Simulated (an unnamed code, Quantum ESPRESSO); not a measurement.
# 1T-HfSSe, 1 layer: the energy at a withheld member of a series

How the rows were computed: Quantum ESPRESSO 7.5, PBE, GBRV ultrasoft. Cell and atoms are first relaxed; each strained cell is then held and the atoms relax in it. A periodic run with 15 Å of vacuum in the starting cell and a dipole correction gives the vacuum levels, and bands follow along a path. The series steps biaxial strain. Energies count from the lowest.

```
biaxial strain  energy (eV)
          -4 %       0.1109
          -3 %       0.0601
          -2 %       0.0254
          -1 %       0.0057
           0 %       0.0000
           1 %       0.0075
           2 %       0.0272
           3 %       0.0585
```

To predict: What is the energy at 4 %?

By hand: The rows at 2 % and 3 % give a slope of (0.0585 − (0.0272))/(3 − (2)) = 0.0313, so a straight line gives 0.0898 eV. A parabola through these and the row at 1 % gives 0.1014 eV.

What the calculation gave: 0.1007 eV. The line misses by −0.0109 and the parabola by +0.0007 eV. The parabola does better.

Caveats: Semilocal gaps are too small; the 1×1 cell can't ripple over many cells under compression as a free sheet would. No spin-orbit coupling.

Measured cost of this study's runs, whether or not they are used above (PBE, HfSeS, 3 atoms), all on 4 MPI ranks of Arm Neoverse V1, shared host:

| program | run | k-mesh | cutoff | runs | wall time |
| --- | --- | --- | --- | --- | --- |
| Quantum ESPRESSO's pw.x | relaxation of atoms | 12×12×1 | 50 Ry | 9 | 31 s to 2.9 min each |
| Quantum ESPRESSO's pw.x | SCF | 12×12×1 | 40 Ry | 9 | 58 to 72 s each |
| Quantum ESPRESSO's pp.x | post-processing | – | – | 9 | 1.3 to 1.4 s each |
| Quantum ESPRESSO's pw.x | bands at fixed density | – | 40 Ry | 9 | 28 to 29 s each |

Each time is that of one step. Some steps read the files of earlier runs, which need not all be listed here.

[Logs are printed without paths, hosts, clocks, repeated set-up lines and the standing remarks that a program may print on its own settings, such as how far it seeks lower states.]
